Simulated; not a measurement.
```
Lattice dynamics of (CdS)1(MgS)2 [001] superlattice, started as zinc blende
1.0
     2.86236    2.86236    0.00000
    -2.86236    2.86236    0.00000
     2.86236    0.00000    8.51056
Cd Mg S
1 2 3
Direct
  0.00000 0.00000 0.00000
  0.33141 0.66859 0.33718
  0.66859 0.33141 0.66282
  0.41208 0.08792 0.17585
  0.75000 0.75000 0.50000
  0.08792 0.41208 0.82415
# method: DFT PBEsol, scalar-relativistic, plane waves, PAW
# program: unnamed code
# settings of one run: cutoff 420 eV, 8×8×8 k-mesh, fixed occupations
# cost: 1 run, 40 min in all on 4 threads of Arm Neoverse V1, shared host (the runs of this entry)
# notes: The structure was built from a prototype and need not be the compound’s stable phase. The program’s warnings: field response mesh resolution and symmetry narrowed by fft grid. With the field response the log warns that the k mesh is coarse for the force constants too, so the frequencies may not be converged. The starting cell was built on a prototype and not taken from a measurement, so the phase need not exist. With the macroscopic field of the longitudinal modes the top of the zone-centre spectrum lies at 400 cm⁻¹, against 368 cm⁻¹ without it. Averaged over orientations, the strongest Raman line at 532 nm and 300 K is at 68 cm⁻¹, among the modes without the field; [rest of the remark cut]
# space group (within 0.01 Å): I-4m2
# volume per atom: 23.2 Å³
# gap on the k-mesh: 2.36 eV
# highest optical mode at the zone centre (no LO-TO term): 368 cm⁻¹
# top of the zone-centre spectrum with the field: 400 cm⁻¹
# lowest optical zone-centre mode: 68.2 cm⁻¹
# mean high-frequency dielectric constant: 4.73
# mean static dielectric constant: 7.51
# largest Born charge (third of the trace): 2.01 e
# imaginary modes at Γ (the only wavevector solved): none
```

[Logs are printed without paths, hosts, clocks, repeated set-up lines and the standing remarks that a program may print on its own settings, such as how far it seeks lower states.]

[Hosts, paths, dates, database ids (printed as entryN), source tags and the programs' standing remarks are cut or masked in the printed files.]
